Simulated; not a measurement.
## Stack of VSi2P4 under Y2CF2 MXene, shifted by a third of the diagonal in a perpendicular field

Wanted: the out-of-plane response of the stack of VSi2P4 under Y2CF2 MXene, shifted by a third of the diagonal. A positive field points along +c.

Main program and level: unnamed code; plane-wave DFT, LDA, built-in PAW.

## 1. Starting point

The cell holds 12 atoms: 4 P, 2 Si, 1 V, 2 F, 2 Y and 1 C. Its edges and angles: a = 3.479 Å, b = 3.479 Å, c = 63.187 Å, α = 90.0°, β = 90.0°, γ = 120.0°. Regions: layer 1: VSi2P4, 7 atoms (4 P, 2 Si and 1 V); layer 2: Y2CF2 MXene, 5 atoms (2 F, 2 Y and 1 C). Vacuum lies along c.

## 2. Relaxation

The starting cell is a guess, so the in-plane lattice and the atoms are relaxed first, with the slab cut off from its images along the normal.

File input.yaml:

```yaml
crystal:
  lattice:
    - [3.47888, 0.0, 0.0]
    - [-1.73944, 3.0127984567, 0.0]
    - [0.0, 0.0, 63.1865916251]
  atoms:
    - { symbol: P, position: [0.0, 0.0, 0.3727056547] }
    - { symbol: Si, position: [0.3333333333, 0.6666666667, 0.3829046182] }
    - { symbol: P, position: [0.3333333333, 0.6666666667, 0.4162977787] }
    - { symbol: V, position: [0.0, 0.0, 0.4378441809], spin: 1.0 }
    - { symbol: P, position: [0.3333333333, 0.6666666667, 0.4593905832] }
    - { symbol: Si, position: [0.3333333333, 0.6666666667, 0.4927837437] }
    - { symbol: P, position: [0.0, 0.0, 0.5029827072] }
    - { symbol: F, position: [0.6666666667, 0.3333333333, 0.5496698275] }
    - { symbol: "Y", position: [0.0, 0.0, 0.5667649561] }
    - { symbol: C, position: [0.3333333333, 0.6666666667, 0.5884820864] }
    - { symbol: "Y", position: [0.6666666667, 0.3333333333, 0.6101992166] }
    - { symbol: F, position: [0.0, 0.0, 0.6272943453] }
  periodic: [true, true, false]
magnetization:
  spin_polarized: true
kpoints:
  mp_grid: { grid: [12, 12, 1] }
hamiltonian:
  xc: lda
scf:
  occupations: { method: fermi_dirac, width: 0.05 }
  convergence: { dr2_threshold: 1.0e-09 }
relax:
  f_tol: 0.004
  max_steps: 90
  cell: {}
output:
  write_potential: true
  write_density: true
  volumetric_format: npy
```

The run is started by

```
$ dft run input.yaml --threads 4 --pin off --max-ram 12288MiB --backend cpu --events-out ev --progress --plain --runs-dir out
```

Numbers of over 12 decimals in the logs are rounded to 6 here.

The program printed:

```text
Warning: relax.cell: scf.convergence.dr2_threshold = 1e-9 eV is looser than the 1.76338266431e-10 eV advised for a relaxation that steers and ends on the stress (1e-10 eV for each atom of the cell: 12, times the square of relax.cell.stress_2d_tol = 0.05 N/m over 26.1 Å (the atoms' height at the walk's start and 5 Å past either face), 1.917e-2 GPa, over a crystal's default 0.05). What an SCF threshold leaves in a stress goes as its square root, and in the free energy as the threshold itself, and one threshold admits the most on a small cell: [figures from the program's tests cut] Set scf.convergence.dr2_threshold to 1.76338266431e-10 eV or tighter. [rest of the remark cut]
Engine: dft, aarch64-unknown-linux-gnu
Pseudopotentials: kind: paw
Pseudopotential: P, paw, valence charge 5, recommended cutoff 420 eV (normal), P.paw
Pseudopotential: Si, paw, valence charge 4, recommended cutoff 420 eV (normal), Si.paw
Pseudopotential: V, paw, valence charge 13, recommended cutoff 420 eV (normal), V.paw
Pseudopotential: F, paw, valence charge 7, recommended cutoff 420 eV (normal), F.paw
Pseudopotential: Y, paw, valence charge 11, recommended cutoff 420 eV (normal), Y.paw
Pseudopotential: C, paw, valence charge 4, recommended cutoff 420 eV (normal), C.paw
Functional definition: SPW92
  exchange = slater_x
  correlation = pw_c
Crystal: 12 atoms, lattice volume = 662.269 Å³
Basis set: ecut = 420 eV, 12877 PW (Γ)
Bands: 53, of which v1, the nominal top of the filled ones, is band 41 counted from 1 (40 counted from 0)
Symmetry: 6 space group operations
Space group: P3m1 (ITA 156), of the structure as read, at distance tolerance 8.7e-5 Å
Magnetic group: BNS 156.49 (UNI 1279), of the structure as read, at distance tolerance 8.7e-5 Å
k-points: 19 of 144 (time reversal used)
Non-local potential: P, projectors of the file, l = 0: 2, l = 1: 2, l = 2: 2
Non-local potential: Si, projectors of the file, l = 0: 2, l = 1: 2, l = 2: 2
Non-local potential: V, projectors of the file, l = 0: 3, l = 1: 2, l = 2: 3, l = 3: 1
Non-local potential: F, projectors of the file, l = 0: 2, l = 1: 2, l = 2: 1
Non-local potential: Y, projectors of the file, l = 0: 3, l = 1: 2, l = 2: 2, l = 3: 1
Non-local potential: C, projectors of the file, l = 0: 2, l = 1: 2, l = 2: 1
PAW form: soft (Blöchl's): semilocal exchange-correlation on the pseudo side does not see the compensation charge
PAW frozen core: P, regenerated for the run's functional, and the local potential with it (the file was generated under x = pbe(κ = 0.804, μ = 0.219515), c = pbe(β = 0.066725))
PAW frozen core: Si, regenerated for the run's functional, and the local potential with it (the file was generated under x = pbe(κ = 0.804, μ = 0.219515), c = pbe(β = 0.066725))
PAW frozen core: V, regenerated for the run's functional, and the local potential with it (the file was generated under x = pbe(κ = 0.804, μ = 0.219515), c = pbe(β = 0.066725))
PAW frozen core: F, regenerated for the run's functional, and the local potential with it (the file was generated under x = pbe(κ = 0.804, μ = 0.219515), c = pbe(β = 0.066725))
PAW frozen core: Y, regenerated for the run's functional, and the local potential with it (the file was generated under x = pbe(κ = 0.804, μ = 0.219515), c = pbe(β = 0.066725))
PAW frozen core: C, regenerated for the run's functional, and the local potential with it (the file was generated under x = pbe(κ = 0.804, μ = 0.219515), c = pbe(β = 0.066725))
PAW one-centre angular grid: P, 110 points (default); XC on 64 Gauss nodes
PAW one-centre angular grid: Si, 110 points (default); XC on 64 Gauss nodes
PAW one-centre angular grid: V, 590 points (default); XC on 64 Gauss nodes
PAW one-centre angular grid: F, 110 points (default); XC on 64 Gauss nodes
PAW one-centre angular grid: Y, 590 points (default); XC on 64 Gauss nodes
PAW one-centre angular grid: C, 110 points (default); XC on 64 Gauss nodes
Initial density: superposition of atomic densities (neutral atoms: chi_scale 0, normalization atom)
Starting moments: Σ|m| = 1 μB on 1 of 12 sites
Initial wavefunctions: pseudopotential atomic-orbital guess
Functional: x = slater, c = lda
SCF iter   1: F=—  HF=-16317.748295 eV  |F-HF|=—  |Δ(HF+E_count)|=         —  Δρ=2.53e-2 (↑2.53e-2 ↓2.40e-2)  dr2=3.91e1  dr2_m=6.05e-2  M=0.735 μB ∫|m|=0.920 μB  β_m=0.30  ethr=3.10e-3  ⟨swp⟩=13.8  Hψ=14998  notcnv=0  defer=27
Mixer restart at iter 1: flushing history
preconditioner: auto → LDOS  [metal: Δε(μ)=0.021 eV  Ē_g=8.887 eV  σ=0.050 eV  W_gap=0.10  n_scr=38 (ndim 8)  ℏωp=10.5 eV  f_vac=0.684  D(μ)=3.57/eV (n_scr^D=18)]
spin=Collinear: LDOS preconditioning applied to the charge; magnetization (m = ρ↑ − ρ↓) channel mixes plain (no charge-response kernel on spin).
SCF iter   2: F=—  HF=-16311.522533 eV  |F-HF|=—  |Δ(HF+E_count)|=    6.23e0  Δρ=1.14e-2 (↑1.14e-2 ↓1.07e-2)  dr2=9.91e0  dr2_m=2.35e-2  M=0.765 μB ∫|m|=0.947 μB  β_m=0.38  ethr=3.10e-3  ⟨swp⟩=4.5  Hψ=4822  notcnv=0  defer=179
SCF iter   3: F=—  HF=-16310.172784 eV  |F-HF|=—  |Δ(HF+E_count)|=    1.35e0  Δρ=5.10e-3 (↑5.10e-3 ↓5.06e-3)  dr2=3.52e0  dr2_m=4.89e-3  M=0.773 μB ∫|m|=0.949 μB  β_m=0.49  ethr=3.10e-3  ⟨swp⟩=5.2  Hψ=4951  notcnv=0  defer=149
SCF iter   4: F=—  HF=-16310.035769 eV  |F-HF|=—  |Δ(HF+E_count)|=   1.37e-1  Δρ=1.57e-3 (↑1.57e-3 ↓1.32e-3)  dr2=7.03e-1  dr2_m=7.16e-4  M=0.771 μB ∫|m|=0.930 μB  β_m=0.51  ethr=3.10e-3  ⟨swp⟩=4.0  Hψ=2847  notcnv=0  defer=141
SCF iter   5: F=—  HF=-16310.022452 eV  |F-HF|=—  |Δ(HF+E_count)|=   1.33e-2  Δρ=1.13e-3 (↑1.13e-3 ↓9.82e-4)  dr2=3.54e-1  dr2_m=2.64e-4  M=0.759 μB ∫|m|=0.917 μB  β_m=0.68  ethr=8.68e-4  ⟨swp⟩=4.6  Hψ=3661  notcnv=0  defer=149
SCF iter   6: F=—  HF=-16310.146971 eV  |F-HF|=—  |Δ(HF+E_count)|=   1.25e-1  Δρ=4.20e-3 (↑3.33e-3 ↓4.20e-3)  dr2=2.22e1  dr2_m=6.29e-3  M=0.594 μB ∫|m|=0.810 μB  β_m=0.40  ethr=4.37e-4  ⟨swp⟩=5.8  Hψ=3970  notcnv=0  defer=162  recentre
SCF iter   7: F=—  HF=-16310.015708 eV  |F-HF|=—  |Δ(HF+E_count)|=         —  Δρ=1.16e-3 (↑1.16e-3 ↓8.53e-4)  dr2=2.67e-1  dr2_m=3.87e-3  M=0.697 μB ∫|m|=0.839 μB  β_m=0.40  ethr=4.37e-4  ⟨swp⟩=4.5  Hψ=3128  notcnv=0  defer=135
SCF iter   8: F=—  HF=-16310.004214 eV  |F-HF|=—  |Δ(HF+E_count)|=   1.15e-2  Δρ=6.56e-4 (↑6.56e-4 ↓4.82e-4)  dr2=1.68e-1  dr2_m=1.43e-3  M=0.689 μB ∫|m|=0.827 μB  β_m=0.60  ethr=3.30e-4  ⟨swp⟩=1.8  Hψ=2356  notcnv=0  defer=142
[...]
SCF iter   6: F=—  HF=-16311.705130 eV  |F-HF|=—  |Δ(HF+E_count)|=  9.82e-10  Δρ=5.26e-7 (↑5.26e-7 ↓5.23e-7)  dr2=7.23e-9  dr2_m=8.62e-12  M=0.000 μB ∫|m|=0.000 μB  β_m=0.90  ethr=4.62e-12  ⟨swp⟩=3.0  Hψ=4232  notcnv=0
SCF iter   7: F=—  HF=-16311.705130 eV  |F-HF|=—  |Δ(HF+E_count)|=   3.11e-9  Δρ=7.91e-7 (↑7.79e-7 ↓7.91e-7)  dr2=1.76e-8  dr2_m=4.33e-12  M=0.000 μB ∫|m|=0.000 μB  β_m=0.72  ethr=4.62e-12  ⟨swp⟩=3.4  Hψ=4233  notcnv=0  recentre
SCF iter   8: F=—  HF=-16311.705130 eV  |F-HF|=—  |Δ(HF+E_count)|=   5.74e-9  Δρ=1.19e-6 (↑1.16e-6 ↓1.19e-6)  dr2=3.52e-8  dr2_m=2.67e-11  M=0.000 μB ∫|m|=0.000 μB  β_m=0.86  ethr=4.62e-12  ⟨swp⟩=2.4  Hψ=3516  notcnv=0
SCF iter   9: F=—  HF=-16311.705130 eV  |F-HF|=—  |Δ(HF+E_count)|=   2.30e-9  Δρ=1.28e-6 (↑1.28e-6 ↓1.28e-6)  dr2=4.20e-8  dr2_m=3.39e-13  M=-0.000 μB ∫|m|=0.000 μB  β_m=0.87  ethr=4.62e-12  ⟨swp⟩=2.0  Hψ=2701  notcnv=0
SCF iter  10: F=—  HF=-16311.705130 eV  |F-HF|=—  |Δ(HF+E_count)|=   1.29e-8  Δρ=1.65e-7 (↑1.60e-7 ↓1.65e-7)  dr2=6.02e-10  dr2_m=1.41e-12  M=0.000 μB ∫|m|=0.000 μB  β_m=0.72  ethr=4.62e-12  ⟨swp⟩=3.1  Hψ=4454  notcnv=0
SCF iter  11: F=—  HF=-16311.705130 eV  |F-HF|=—  |Δ(HF+E_count)|=    0.00e0  Δρ=8.95e-8 (↑8.95e-8 ↓7.45e-8)  dr2=1.57e-9  dr2_m=5.98e-13  M=0.000 μB ∫|m|=0.000 μB  β_m=0.58  ethr=1.00e-12  ⟨swp⟩=3.1  Hψ=3856  notcnv=0
SCF iter  12: F=-16311.705130 eV  HF=-16311.705130 eV  |F-HF|=6.37e-10  |Δ(HF+E_count)|=  1.06e-10  Δρ=5.30e-8 (↑5.30e-8 ↓4.16e-8)  dr2=5.68e-10  dr2_m=2.69e-13  M=0.000 μB ∫|m|=0.000 μB  ethr=1.00e-12  ⟨swp⟩=13.2  Hψ=14244  notcnv=0
the starting moments were not kept: the SCF closed with an absolute magnetisation of 2.3e-5 μB, where they sum to 1 μB in size (1 site). That is at most 0.1 of that sum. Measured as dr2_m measures the in/out step, that magnetisation stands 2.6e-10 eV from none, at or under the dr2_threshold of 1.0e-9 eV: it is no larger than a step whose dr2_m would equal this threshold.
SCF 13 converged in 12 iterations: F = -16311.705130 eV  dr2 = 5.68e-10
relax step  13: F+E_penalty+E_count = -16311.70512979 eV  Δ(F+E_penalty+E_count) = +2.647e-5 eV  max|allowed force component| = 7.668e-4 eV/Å  Δτ_max = 0.0000 Å  P = -0.001 N/m  Ω = 655.211 Å³  fix = [c, alpha, beta]  reactions: c -0.000 N/m  stress off target by 7.34e-4 N/m on what of the cell is left free  SCF on the basis re-selected at this cell (its energy is not comparable with the rows above)  (12 SCF iters)
basis re-selected at this cell: Δ(F+E_penalty+E_count) = +2.647e-5 eV, ΔP = -0.000 N/m vs the last step (what re-selecting the basis moved, of the pressure what is left beyond the Pulay correction that the steps carried, after the strain that the cell walked since its last selection, with what the two solves' SCF thresholds leave and, on support functions, any second-order correction that the steps lacked; it is no m [...]
WARN: The output density's exchange-correlation potential varies sharply where the density is thin. Do not read a vacuum level from v_tot or v_xc, or from such a field of the output density. On a cell that repeats whose density bears no net charge and no dipole along the vacuum's axis use v_es (v_loc + v_h of the components); under efield.dipole_correction with no amplitude use v_es + v_field, which holds any externa [...]
SCF converged after 12 iterations
Magnetization: 0.0000 μB (40.5000 up, 40.5000 down)
Absolute magnetization: 0.0000 μB (∫|ρ↑−ρ↓|, with the PAW one-centre terms)
Spin contamination: 0.0000 ħ² per cell (⟨S²⟩ above its minimum at these occupations)
Per-site moments (μB) at R_I (Å): [(8.972324891771566e-9, 0.923809), (1.5991098595048548e-7, 0.923809), (-4.987963417816444e-7, 0.928325), (1.5951731143187613e-5, 0.986381), (-5.018007950849864e-7, 0.922677), (1.30240696503258e-7, 0.922677), (-2.8914257397742184e-9, 0.925143), (-1.192887066450775e-9, 0.929430), (-1.0169743597216407e-9, 0.929430), (-7.07139594931712e-9, 0.997372), (-2.6841871149575025e-10, 0.949538), (-1.9632330166571115e-9, 0.949538)]
Free energy (F): -16311.705130 eV
Harris-Foulkes:  -16311.705130 eV  (|F-HF|=6.37e-10)
Internal energy: -16311.670905 eV  (E = F + TS)
E sigma→0 (E₀):  -16311.688018 eV
Entropy (-TS):   -0.034224 eV (-2.852 meV/atom)
Fermi energy:    -5.002519 eV
--- Per-component energies (eV) ---
  E_band       = -1538.792306
  E_kinetic    = 1822.579272
  E_local      = -559584.775799  (includes V_loc(G=0)·N_el)
  E_nonlocal   = 440.638784
  E_hartree    = 278722.220200
  E_xc         = -1037.492402
  E_vxc        = -1169.712938  (∫ρ·V_xc dr)
  E_paw        = -10109.467263  (= ΣΔE_a)
  E_vpaw       = -491.966843  (= ΣTr[D̂ρ^β])
  E_aug_tail   = 0.004348  (compensation charges beyond the density's cutoff)
  E_ewald      = 273432.689229
  E_core_change = 1.932725  (= ΣΔE_core)
  E_smearing   = -0.034224  (= −TS)
  E_closure    = 0.000000  (closes the sum)
  Σ components = -16311.705130   (vs F -16311.705130, Δ=0.00e0)
--- Forces (eV/Å), atoms counted from 1 ---
  atom   1  P      0.00000000     0.00000000     0.00042710
  atom   2  Si     0.00000000    -0.00000000     0.00035262
  atom   3  P      0.00000000     0.00000000    -0.00008424
  atom   4  V     -0.00000000     0.00000000     0.00011582
  atom   5  P      0.00000000     0.00000000     0.00101677
  atom   6  Si    -0.00000000    -0.00000000    -0.00040099
  atom   7  P      0.00000000     0.00000000     0.00031052
  atom   8  F      0.00000000    -0.00000000     0.00009899
  atom   9  Y      0.00000000    -0.00000000     0.00004153
  atom  10  C     -0.00000000     0.00000000     0.00028833
  atom  11  Y     -0.00000000     0.00000000     0.00038617
  atom  12  F      0.00000000     0.00000000     0.00044698
  max |Σ_I F_I| component: 3.00e-3 eV/Å
--- 2D stress c σ (N/m, compression-positive) ---
       -0.000734       0.000000       0.000000
        0.000000      -0.000734      -0.000000
        0.000000      -0.000000      -0.000000
  P = ½ c Tr σ = -0.0007 N/m
--- Band table (eV; the first three rows and the last of 38) ---
  k-point 0 ↑: bands = [... 37 lower, -5.4157, -4.9634, -4.9634, -4.5768, -2.3043, -2.3043, -2.1652, -2.0422, ... 8 higher]
  k-point 1 ↑: bands = [... 37 lower, -5.4474, -5.1906, -5.0018, -4.5737, -2.5584, -2.3269, -2.1935, -2.1551, ... 8 higher]
  k-point 2 ↑: bands = [... 37 lower, -5.7540, -5.5676, -5.0839, -4.7128, -2.9584, -2.7919, -2.6729, -2.2374, ... 8 higher]
  k-point 18 ↓: bands = [... 37 lower, -6.3560, -5.8028, -5.7520, -4.6169, -4.1030, -3.3504, -3.3328, -2.6655, ... 8 higher]
  the weakly bound empty levels are not read free of the cell's end (no_gap_told)
--- Relaxed structure (11 steps of the walk, 10 accepted, 2 SCFs on fresh bases) ---
  F+E_penalty+E_count = -16311.70512979 eV   max|allowed force component| = 7.668e-4 eV/Å   (the final SCF, on the basis selected at the relaxed cell)
  cell:  # Å, volume = 655.2111 Å³
    - [3.460293, 0, 0]
    - [-1.730146, 2.996701, 0]
    - [0, 0, 63.1865916251]
  atoms:
    - { symbol: P, position: [-1.2335811384544473e-17, -3.3923481308708995e-17, 0.365737] }
    - { symbol: Si, position: [0.333333, 0.666667, 0.381755] }
    - { symbol: P, position: [0.333333, 0.666667, 0.417371] }
    - { symbol: V, position: [-1.2335811384544487e-17, -3.3923481308709025e-17, 0.438168] }
    - { symbol: P, position: [0.333333, 0.666667, 0.459001] }
    - { symbol: Si, position: [0.333333, 0.666667, 0.494400] }
    - { symbol: P, position: [-1.233581138454447e-17, -3.3923481308708995e-17, 0.510531] }
    - { symbol: F, position: [0.666667, 0.333333, 0.549288] }
    - { symbol: Y, position: [-1.2335811384544352e-17, -3.392348130870871e-17, 0.565777] }
    - { symbol: C, position: [0.333333, 0.666667, 0.588028] }
    - { symbol: Y, position: [0.666667, 0.333333, 0.609583] }
    - { symbol: F, position: [-1.2335811384544381e-17, -3.392348130870881e-17, 0.627680] }
```

Run time: 15 min. Hardware: 4 threads of Arm Neoverse V1, shared host; peak memory 1.8 GiB; 58 min of CPU time.

The steps of the relaxation:

```csv
step,energy less that of the first step (eV),largest force component (eV/Å),volume (Å³)
1,0.0000,3.4547,662.27
2,-1.2934,1.8262,663.25
3,-1.6436,0.6975,655.52
4,-1.6807,0.7290,655.16
5,-1.7064,0.1169,652.79
6,-1.7075,0.0351,655.77
7,-1.7069,0.1315,655.48
8,-1.7080,0.0127,655.33
9,-1.7082,0.0071,655.25
10,-1.7082,0.0012,655.33
11*,-1.7054,0.0011,655.33
12,-1.7054,0.0008,655.21
13*,-1.7054,0.0008,655.21
```

Relaxation steps marked * repeat the geometry before them on a plane-wave basis chosen anew for their cell, so energy and pressure can jump there. Relaxation step 7 was tried and not accepted.

Forces are held to the 6 operations that the run works with; a distortion that breaks them can't arise in this run.

```csv
cell as run,before,after,change
a (Å),3.479,3.460,-0.5 %
b (Å),3.479,3.460,-0.5 %
```

The atoms that moved most (Å, along periodic axes as changes of fractional coordinates times the final cell, across vacuum about the mean position):

```csv
atom,dx,dy,dz,length
P7,0.000,0.000,0.477,0.477
P1,0.000,0.000,-0.440,0.440
Si6,0.000,0.000,0.102,0.102
Si2,0.000,0.000,-0.073,0.073
P3,0.000,0.000,0.068,0.068
Y9,0.000,0.000,-0.062,0.062
Y11,0.000,0.000,-0.039,0.039
C10,0.000,0.000,-0.029,0.029
```

Final coordinates:

```cif
data_structure
_symmetry_space_group_name_H-M 'P 1'
_symmetry_Int_Tables_number 1
_cell_length_a 3.4603
_cell_length_b 3.4603
_cell_length_c 63.1866
_cell_angle_alpha 90.000
_cell_angle_beta 90.000
_cell_angle_gamma 120.000
_cell_volume 655.21
loop_
_atom_site_label
_atom_site_type_symbol
_atom_site_fract_x
_atom_site_fract_y
_atom_site_fract_z
_atom_site_occupancy
P1 P 0.00000 0.00000 0.36574 1
Si2 Si 0.33333 0.66667 0.38175 1
P3 P 0.33333 0.66667 0.41737 1
V4 V 0.00000 0.00000 0.43817 1
P5 P 0.33333 0.66667 0.45900 1
Si6 Si 0.33333 0.66667 0.49440 1
P7 P 0.00000 0.00000 0.51053 1
F8 F 0.66667 0.33333 0.54929 1
Y9 Y 0.00000 0.00000 0.56578 1
C10 C 0.33333 0.66667 0.58803 1
Y11 Y 0.66667 0.33333 0.60958 1
F12 F 0.00000 0.00000 0.62768 1
```

This step gave:

```yaml
energy_at_zero_smearing: -16311.6880 eV
```

The lattice constant a goes from 3.479 to 3.460 Å.

(Continued in part 2 of 4.)

[Logs are printed without paths, hosts, clocks, repeated set-up lines and the standing remarks that a program may print on its own settings, such as how far it seeks lower states.]

[Hosts, paths, dates, database ids (printed as entryN), source tags and the programs' standing remarks are cut or masked in the printed files.]

[Maps of the electrostatic potential energy from the program leave out the sawtooth potential of an applied field or a dipole correction, so their vacuum need not be flat; planar profiles and work functions include it.]
